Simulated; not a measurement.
# Lu (P6_3/mmc): electron–phonon coupling and resistivity, part 2 of 3

How good a conductor is Lu (P6_3/mmc) when only phonons scatter, and how much computing does the answer need?

DFT PBE, scalar-relativistic, plane waves, PAW.

So far. Step 2 (Relaxing cell and atoms): The largest force is now zero by symmetry and the largest stress component 0.0085 GPa. Step 3 (Tight relaxation): The largest force is now zero by symmetry and the largest stress component 0.0070 GPa, small enough for phonons. The relaxed cell has a = 3.505, c = 5.463 Å (conventional setting).

**4. Lattice stability: q 2×2×2, k 6×6×4**

Couplings are defined for a stable lattice alone, so phonons come first.

input.yaml reads:

```yaml
crystal:
  lattice:
    - [3.5047618546, 0.0, 0.0]
    - [-1.7523809273, 3.0352128003, 0.0]
    - [0.0, 0.0, 5.4630270079]
  atoms:
    - { symbol: Lu, position: [0.3333333333, 0.6666666667, 0.25] }
    - { symbol: Lu, position: [0.6666666667, 0.3333333333, 0.75] }
kpoints:
  mp_grid: { grid: [6, 6, 4] }
hamiltonian:
  xc: pbe
scf:
  occupations: { method: methfessel_paxton, width: 0.2 }
output:
  eigenvalues: true
phonons:
  method: dfpt
  qmesh: [2, 2, 2]
  temperatures: { t_max: 1000, t_step: 50 }
  qpath:
    path:
      - [[0.0, 0.0, 0.0], [0.5, 0.0, 0.0], [0.33333333, 0.33333333, 0.0], [0.0, 0.0, 0.0], [0.0, 0.0, 0.5], [0.5, 0.0, 0.5], [0.33333333, 0.33333333, 0.5], [0.0, 0.0, 0.5]]
      - [[0.5, 0.0, 0.5], [0.5, 0.0, 0.0]]
      - [[0.33333333, 0.33333333, 0.5], [0.33333333, 0.33333333, 0.0]]
    npoints: 10
```

Started as:

```bash
> dft run input.yaml --threads 4 --pin off --max-ram 10240MiB --backend cpu --events-out ev --progress --plain --runs-dir out
```

Numbers of over 12 decimals in the logs are rounded to 6 here.

The log of the run:

```text
[...]
Crystal: 2 atoms, lattice volume = 58.114 Å³
Basis set: ecut = 420 eV, 1105 PW (Γ), exchange–correlation on 48×48×80 points (8 copies of the dense FFT grid, shifted against one another)
Bands: 31, of which v1, the nominal top of the filled ones, is band 25 counted from 1 (24 counted from 0)
Symmetry: 24 space group operations
k-points: 21 of 144
[...]
SCF iter   1: F=—  HF=-29464.881761 eV  |F-HF|=—  |Δ(HF+E_count)|=         —  Δρ=2.20e-3  dr2=2.12e-3  ethr=1.77e-3  ⟨swp⟩=5.2  Hψ=2715  notcnv=0
[...]
SCF iter  10: F=-29464.874234 eV  HF=-29464.874234 eV  |F-HF|=7.28e-12  |Δ(HF+E_count)|=  5.09e-10  S|Δr|=    0.00e0  Δρ=1.04e-7  dr2=4.49e-12  ethr=1.00e-12  ⟨swp⟩=13.6  Hψ=5074  notcnv=0
SCF 1 converged in 10 iterations: F = -29464.874234 eV  dr2 = 4.49e-12
[...]
NSCF: frozen V_eff on 21 k-points
WARN: eigensolver did not converge in 4 slots of this pass, the one above among them; of largest residual over every band (k=8): 1 band(s) unlocked (lowest unlocked band 30, counted from 0; max residual 1.40e-2 eV among the unlocked bands, 1.40e-2 eV over every band); of lowest unlocked band (k=8): band 30
[...]
DFPT response loops at q = (0, 0, 0) (fractional): preconditioner auto → Kerker (q_TF=auto, 2.661 Å⁻¹) (partly filled bands, converged f_vac=0.000); β = 1.00, the filter's whole step (`scf.mixing.beta` (0.50) is not read by the response loops under this deck's `scf.mixing.preconditioner`; to damp them name `kerker` or `kerker_dos`, under which they read `scf.mixing.beta`, and type it under 1.00, their step now; both keys bind the ground state too); Broyden in place of MSR1
[...]
SCF converged after 10 iterations
Stability not checked: this state was not tested for a lower state beside it, because cold or Methfessel-Paxton smearing, or corrected tetrahedra, fill the levels in a way that the test cannot read (fill_not_monotonic; see scf.lower_state_search)
Free energy (F): -29464.874234 eV
[...]
Internal energy: -29464.879860 eV  (E = F + TS)
E sigma→0 (E₀):  -29464.875641 eV
Entropy (-TS):   0.005626 eV (2.813 meV/atom)
Fermi energy:    13.794686 eV
[...]
--- Band table (eV; the first three rows and the last of 21) ---
  k-point 0: bands = [... 21 lower, 8.9062, 8.9105, 11.3611, 14.4387, 15.9360, 15.9360, 16.3919, 16.6818, ... 2 higher]
  k-point 1: bands = [... 21 lower, 8.9068, 8.9099, 10.7822, 14.4107, 15.7588, 15.7588, 15.9264, 16.3171, ... 2 higher]
  k-point 2: bands = [... 21 lower, 8.9084, 9.3944, 9.3944, 14.9859, 14.9859, 15.8382, 15.8382, 15.8382, ... 2 higher]
  k-point 20: bands = [... 21 lower, 8.8874, 13.1641, 13.1641, 13.2852, 13.2852, 14.1160, 14.1160, 17.1521, ... 2 higher]
--- Phonons (Γ-DFPT): 2 representative perturbations + reference (Σ response iterations 6) ---
  ASR residual: 1.263e-4 → 0.000e0 eV/Å²; symmetrization residual: 1.683e-11 eV/Å²
  ASR residual per site (eV/Å²): 1.26e-4 1.26e-4
  Γ frequencies (cm⁻¹): 0.00 0.00 0.00 70.23 70.23 124.72
--- Phonons (arbitrary-q DFPT): 4 irreducible q on the 2×2×2 mesh ---
  q = [0.0000, 0.0000, 0.0000] (star 1, of the zone-centre solve; hermiticity 1.58e-13, symmetrization 3.36e-12): -0.00 0.00 0.00 70.23 70.23 124.72
  q = [0.0000, 0.0000, -0.5000] (star 1, 2 solved perturbations in 60 linear systems a pass and spin channel, the states on 39 of 144 k-point pairs; hermiticity 1.88e-11, symmetrization 9.47e-12): 52.02 52.02 52.02 52.02 87.30 87.30
  q = [0.0000, -0.5000, 0.0000] (star 3, 3 solved perturbations on 39 of 144 k-point pairs; hermiticity 1.27e-4, symmetrization 2.24e-4): 61.63 71.44 102.63 105.58 110.07 112.95
[...]
sum rule: each row above includes the acoustic sum rule's correction from the zone centre's row sums; it moved no ω² by more than (0.44 cm⁻¹)²
  mesh force constants: q→R imaginary residual 7.61e-18; ASR residual 1.263e-4 → 0.000e0 eV/Å²; symmetrization residual 2.665e-15 eV/Å²
  interpolated dispersion: 93 rows × 6 modes
  density of states and harmonic sums: on the 20×20×12 q-mesh, interpolated from the force constants of a 2×2×2 supercell (no non-analytic term)
  largest difference from the sums on the solved wave vectors: F 9.13e-2 eV, S 1.24e-4 and C_V 3.23e-5 eV/K
  zero-point energy: 0.031164 eV/cell   skipped modes (ω ≤ 0): 3   left out of the sums: 1.04e-4 of the cell's modes: C_V's classical limit lies that fraction below 3 k_B per atom; for a crystal, a wire or a layer, F and S can be off by more, and a phonons.interpolated_qmesh denser along its periods is the remedy for the sampling
```

The job ended after 24 s (4 threads of Arm Neoverse V1, shared host; peak memory 0.59 GiB).

Numbers from this step:

```yaml
zero_point_energy: 0.03116 eV/cell
share_of_imaginary_modes_in_the_plain_interpolation_between_solved_wavevectors: 0
highest_frequency_solved_or_plainly_interpolated: 124.7 cm⁻¹
debye_temperature_second_moment: 160 K
```

Solved on the 2×2×2 mesh alone; all other wavevectors are interpolated. The phonon branches at the labelled points (cm⁻¹):

```tsv
point	branch 1	branch 2	branch 3	branch 4	branch 5	branch 6
Γ	0	0	0	70	70	125
halfway	44	45	70	88	96	121
M	62	71	103	106	110	113
halfway	74	79	102	107	108	109
K	90	95	95	101	101	112
halfway	52	54	75	93	100	120
Γ	0	0	0	70	70	125
halfway	29	29	47	66	66	115
A	52	52	52	52	87	87
halfway	68	68	73	73	90	90
L	75	75	81	81	105	105
halfway	73	73	88	88	104	104
H	72	72	95	95	101	101
halfway	71	71	76	76	92	92
A	52	52	52	52	87	87
jump to L	75	75	81	81	105	105
halfway	67	69	95	96	108	109
M	62	71	103	106	110	113
jump to H	72	72	95	95	101	101
halfway	83	83	90	102	102	106
K	90	95	95	101	101	112
```

The phonon branches as a text plot (rows in cm⁻¹):

```
    122 |****            *******
    117 |    ***                *
    112 |       ******* *                                  **  **
    107 |     ******  ***        *       ****           *****
    101 |    * ********  *                   *****         ******
     96 |     **     * *          *    **     *** *       *     *
     91 |   ***     **  ***           *      *     **    *   ****
     86 |           * *   **       ***      *    *   *****
     81 |  ***     *   *   *      *      ***      *     *     *
     75 | *       *      *  *         ********   ***    *    *
     70 |*      ***     *    ***      **      ***  **   *****
     65 |      *          *     **   *              **    **
     60 |   * ****               *  **               **     *
     55 |    **          *        ***                 **
     49 |    *           * *    * *
     44 |  *              *
     39 |                        *
     34 |   *              **
     29 | **                    *
     23 |                   *
     18 | *                  * *
     13 |*                   * *
      8 |*
      3 |                     *
         Γ      M    K        Γ   A       L    H       A|L M|H  K
```

Lowest modes at the softest wavevector of the mesh. Modes at q = (0.000, 0.000, 0.500):

```tsv
mode	frequency (cm⁻¹)
1	52.0
2	52.0
3	52.0
4	52.0
5	87.3
6	87.3
```

Displacements in mode 1 (52.0 cm⁻¹), the largest set to 1, in the home cell:
```
Lu1  0.00  0.03  0.00
Lu2  0.00 -1.00  0.00
```

Displacements in mode 5 (87.3 cm⁻¹), the largest set to 1, in the home cell:
```
Lu1 0.00 0.00 1.00
Lu2 0.00 0.00 0.00
```

Among the solved wavevectors the lowest mode, translations apart, is 52 cm⁻¹, so these are real on this k mesh.

**5. Electron–phonon run: q 2×2×2, k 6×6×4, scattering 8×8×8**

The cheapest meshes give a first estimate and the cost of a run.

input.yaml, as its differences from that of step 4:

```diff
@@ -26 +26,6 @@
     npoints: 10
+  electrical_resistivity:
+    mesh: [8, 8, 8]
+    temperatures: [20.0, 50.0, 80.0, 100.0, 150.0, 200.0, 273.0, 300.0, 400.0, 500.0, 600.0, 800.0]
+  superconductivity: { mesh: [8, 8, 8], eliashberg_equations: false }
+  electron_occupations: "off"
```

The log of the run:

```text
[...]
Crystal: 2 atoms, lattice volume = 58.114 Å³
Basis set: ecut = 420 eV, 1105 PW (Γ), exchange–correlation on 48×48×80 points (8 copies of the dense FFT grid, shifted against one another)
Bands: 31, of which v1, the nominal top of the filled ones, is band 25 counted from 1 (24 counted from 0)
Symmetry: 24 space group operations
k-points: 21 of 144
[...]
SCF iter   1: F=—  HF=-29464.881761 eV  |F-HF|=—  |Δ(HF+E_count)|=         —  Δρ=2.20e-3  dr2=2.12e-3  ethr=1.77e-3  ⟨swp⟩=5.2  Hψ=2715  notcnv=0
[...]
SCF iter  10: F=-29464.874234 eV  HF=-29464.874234 eV  |F-HF|=7.28e-12  |Δ(HF+E_count)|=  5.09e-10  S|Δr|=    0.00e0  Δρ=1.04e-7  dr2=4.49e-12  ethr=1.00e-12  ⟨swp⟩=13.6  Hψ=5074  notcnv=0
SCF 1 converged in 10 iterations: F = -29464.874234 eV  dr2 = 4.49e-12
[...]
SCF iter   1: F=—  HF=-29464.881761 eV  |F-HF|=—  |Δ(HF+E_count)|=         —  Δρ=2.20e-3  dr2=2.12e-3  ethr=1.77e-3  ⟨swp⟩=5.2  Hψ=2715  notcnv=0
[...]
SCF iter  10: F=-29464.874234 eV  HF=-29464.874234 eV  |F-HF|=1.46e-11  |Δ(HF+E_count)|=  5.09e-10  S|Δr|=    0.00e0  Δρ=1.04e-7  dr2=4.49e-12  ethr=1.00e-12  ⟨swp⟩=5.8  Hψ=2897  notcnv=0
SCF 2 converged in 10 iterations: F = -29464.874234 eV  dr2 = 4.49e-12
[...]
SCF converged after 10 iterations
[...]
Free energy (F): -29464.874234 eV
[...]
Internal energy: -29464.879860 eV  (E = F + TS)
E sigma→0 (E₀):  -29464.875641 eV
Entropy (-TS):   0.005626 eV (2.813 meV/atom)
Fermi energy:    13.794686 eV
[...]
--- Band table (eV; the first three rows and the last of 21) ---
  k-point 0: bands = [... 21 lower, 8.9062, 8.9105, 11.3611, 14.4387, 15.9360, 15.9360, 16.3919, 16.6818, ... 2 higher]
  k-point 1: bands = [... 21 lower, 8.9068, 8.9099, 10.7822, 14.4107, 15.7588, 15.7588, 15.9264, 16.3171, ... 2 higher]
  k-point 2: bands = [... 21 lower, 8.9084, 9.3944, 9.3944, 14.9859, 14.9859, 15.8382, 15.8382, 15.8382, ... 2 higher]
  k-point 20: bands = [... 21 lower, 8.8874, 13.1641, 13.1641, 13.2852, 13.2852, 14.1160, 14.1160, 17.1521, ... 2 higher]
[...]
ASR residual: 1.170e-4 → 0.000e0 eV/Å²; symmetrization residual: 1.683e-11 eV/Å²
  ASR residual per site (eV/Å²): 1.17e-4 1.17e-4
  Γ frequencies (cm⁻¹): 0.00 0.00 0.00 70.23 70.23 124.72
--- Phonons (arbitrary-q DFPT): 4 irreducible q on the 2×2×2 mesh ---
[...]
interpolated dispersion: 93 rows × 6 modes
[...]
--- Electrical resistivity: potentials and phonons of a 2×2×2 supercell ---
  scattering by harmonic phonons alone, with no dipole-dipole term; scattering by other electrons, impurities, surfaces and spin disorder is left out, and so is spin–orbit coupling
  the resistivity is that of a variational response, whose dependence on the energy is improved iteratively
  at the Fermi level of each mesh (of a tensor a third of its trace):
           mesh   spin    states/(eV spin)  plasma energy (eV)         λ      λ_tr    ħω_log (meV)
          8×8×8                     1.7498              4.1813    0.4909    0.5470           9.636
          4×4×4                     1.8386              3.7647    0.4983    0.6036           9.806
  resistivity on the deck's mesh, µΩ·cm:
     T (K)       trace/3  mesh converged            xx            yy            zz    lowest order   relaxation time
     20.00     2.0217e-1              no     2.3956e-1     2.3956e-1     1.2740e-1       3.4176e-1         2.3174e-1
     50.00      3.8457e0              no      4.5310e0      4.5310e0      2.4749e0        4.3486e0          3.6911e0
     80.00      8.6513e0              no      1.0221e1      1.0221e1      5.5111e0        9.0926e0          8.0974e0
    100.00      1.1680e1              no      1.3808e1      1.3808e1      7.4234e0        1.2144e1          1.0892e1
    150.00      1.8874e1              no      2.2322e1      2.2322e1      1.1979e1        1.9515e1          1.7559e1
    200.00      2.5872e1              no      3.0598e1      3.0598e1      1.6420e1        2.6756e1          2.4053e1
    273.00      3.6077e1              no      4.2665e1      4.2665e1      2.2902e1        3.7392e1          3.3529e1
    300.00      3.9882e1              no      4.7164e1      4.7164e1      2.5317e1        4.1378e1          3.7060e1
    400.00      5.4165e1              no      6.4059e1      6.4059e1      3.4378e1        5.6428e1          5.0310e1
    500.00      6.8734e1              no      8.1291e1      8.1291e1      4.3619e1        7.1898e1          6.3797e1
    600.00      8.3523e1              no      9.8775e1      9.8775e1      5.3019e1        8.7706e1          7.7457e1
    800.00      1.1354e2              no      1.3419e2      1.3419e2      7.2246e1        1.2007e2          1.0504e2
  mean free path at 20 K (of a tensor a third of its trace): 635 nm by what each carries, 528 by the Fermi surface alone
  Hall coefficient in a weak field at 20 K (a third of the trace): -3.189e-11 m³/C (how far it moves between the two finest meshes is not known); by each state's relaxation time: -4.788e-11 m³/C; by a constant relaxation time: -3.504e-11 m³/C
[...]
the resistivity times a path that all electrons share, by the Fermi surface of the deck's mesh alone (a third of the trace): 1.080e-15 Ω·m²
  not converged in the mesh (λ; λ_tr; the resistivity at 20 K by 20.85 %; the resistivity at 50 K by 41.62 %; the resistivity at 80 K by 45.04 %; the resistivity at 100 K by 45.65 %; the resistivity at 150 K by 45.90 %; the resistivity at 200 K by 45.59 %; the resistivity at 273 K by 44.75 %; the resistivity at 300 K by 44.34 %; the resistivity at 400 K by 42.33 %; the resistivity at 500 K by 39.70 %; the resistivity [...]
  vibrations of 8 cells: unjudged by the run; compare a larger repeat
  the changes of the potential over all sites missed a rigid shift's by 0.00 % (the site terms' by 0.01 %)
  between the force constants' wavevectors the phonons are obtained by Fourier interpolation alone: phonons.electron_occupations is off
--- Superconductivity: potentials and phonons of a 2×2×2 supercell ---
  pairing by harmonic phonons, in the closed forms alone; spin fluctuations are left out, and so is spin–orbit coupling
           mesh         λ    ħω_log (meV)  μ* declared at (meV)
          8×8×8    0.4909           9.636               10.291
          4×4×4    0.4983           9.806               10.390
  λ by the species' shares of the modes' patterns: Lu 0.4909
  transition temperature on the deck's mesh (K), isotropic and anisotropic, restricted to the Fermi surface (FSR) and over the full bandwidth (FBW), and the last with the density of states resolved in a narrower window:
        μ*   McMillan   Allen–Dynes      iso. FSR      iso. FBW    aniso. FSR    aniso. FBW  narrow window
      0.08      1.687         1.724             -             -             -             -              -
      0.10      1.262         1.287             -             -             -             -              -
      0.12      0.902         0.919             -             -             -             -              -
      0.13      0.747         0.760             -             -             -             -              -
      0.14      0.609         0.620             -             -             -             -              -
      0.16      0.383         0.389             -             -             -             -              -
      0.20      0.110         0.112             -             -             -             -              -
  not judged without the Eliashberg equations: between neighbouring meshes, the two finest first, λ moves by 1.51 %
  vibrations of 8 cells: unjudged by the run; compare a larger repeat
[...]
```

Run time: 65 s. Hardware: 4 threads; peak memory 0.79 GiB.

Numbers from this step:

```yaml
resistivity_at_300_k: 39.88 μΩ cm, mean of the axes
coupling_constant_lambda: 0.4909
density_of_states_at_the_fermi_level: 1.75 states/eV a spin and cell
log_mean_phonon_energy_omega_log: 9.636 meV
transport_coupling_constant_lambda_tr: 0.5457, 0.5457, 0.5495 (xx, yy, zz)
drude_plasma_energy: 3.686, 3.686, 5.028 eV (xx, yy, zz)
resistivity_times_mean_free_path: 13.05, 13.05, 6.295 × 10⁻¹⁶ Ω m² (xx, yy, zz)
second_moment_phonon_energy_omega: 10.29 meV
coupling_lambda_by_branch: 0.106, 0.0958, 0.0744, 0.0755, 0.0796, 0.0601 (branches by rank of frequency)
```

The Eliashberg function α²F has structure finer than the step of the table below, so its rows give means over 0.5 meV, whole bins alone (the curve runs from 0.06 to 15.4 meV). Peaks (meV: height): α²F 9.00: 0.537, 12.74: 0.636; α²F tr 9.00: 0.622, 12.74: 0.843.

Table of Eliashberg function α²F by phonon energy; means over each step:

```tsv
phonon energy (meV)	α²F	α²F tr
1.0	3.3e-5	0
1.5	2.3e-4	9.6e-5
2.0	7.4e-4	3.2e-4
2.5	0.00204	8.6e-4
3.0	0.00451	0.00209
3.5	0.00793	0.00411
4.0	0.0124	0.00695
4.5	0.0179	0.0109
5.0	0.0252	0.0167
5.5	0.0365	0.0266
6.0	0.0514	0.0407
6.5	0.0709	0.0607
7.0	0.0977	0.0906
7.5	0.149	0.150
8.0	0.233	0.259
8.5	0.373	0.454
9.0	0.455	0.528
9.5	0.319	0.343
10.0	0.264	0.282
10.5	0.336	0.392
11.0	0.333	0.398
11.5	0.334	0.400
12.0	0.350	0.402
12.5	0.452	0.552
13.0	0.507	0.637
13.5	0.266	0.325
14.0	0.123	0.135
14.5	0.0530	0.0536
15.0	0.0305	0.0279
```

Some states were left unconverged by the eigensolver. By its own test the run is not converged in the mesh. λ = 0.491 and 39.9 μΩ cm at 300 K. The run's own test puts 44 % between its two finest meshes on the component of the resistivity at 300 K that moves most, so it is not converged.

(Continued in part 3 of 3.)

[Logs are printed without paths, hosts, clocks, repeated set-up lines and the standing remarks that a program may print on its own settings, such as how far it seeks lower states.]

[Hosts, paths, dates, database ids (printed as entryN), source tags and the programs' standing remarks are cut or masked in the printed files.]
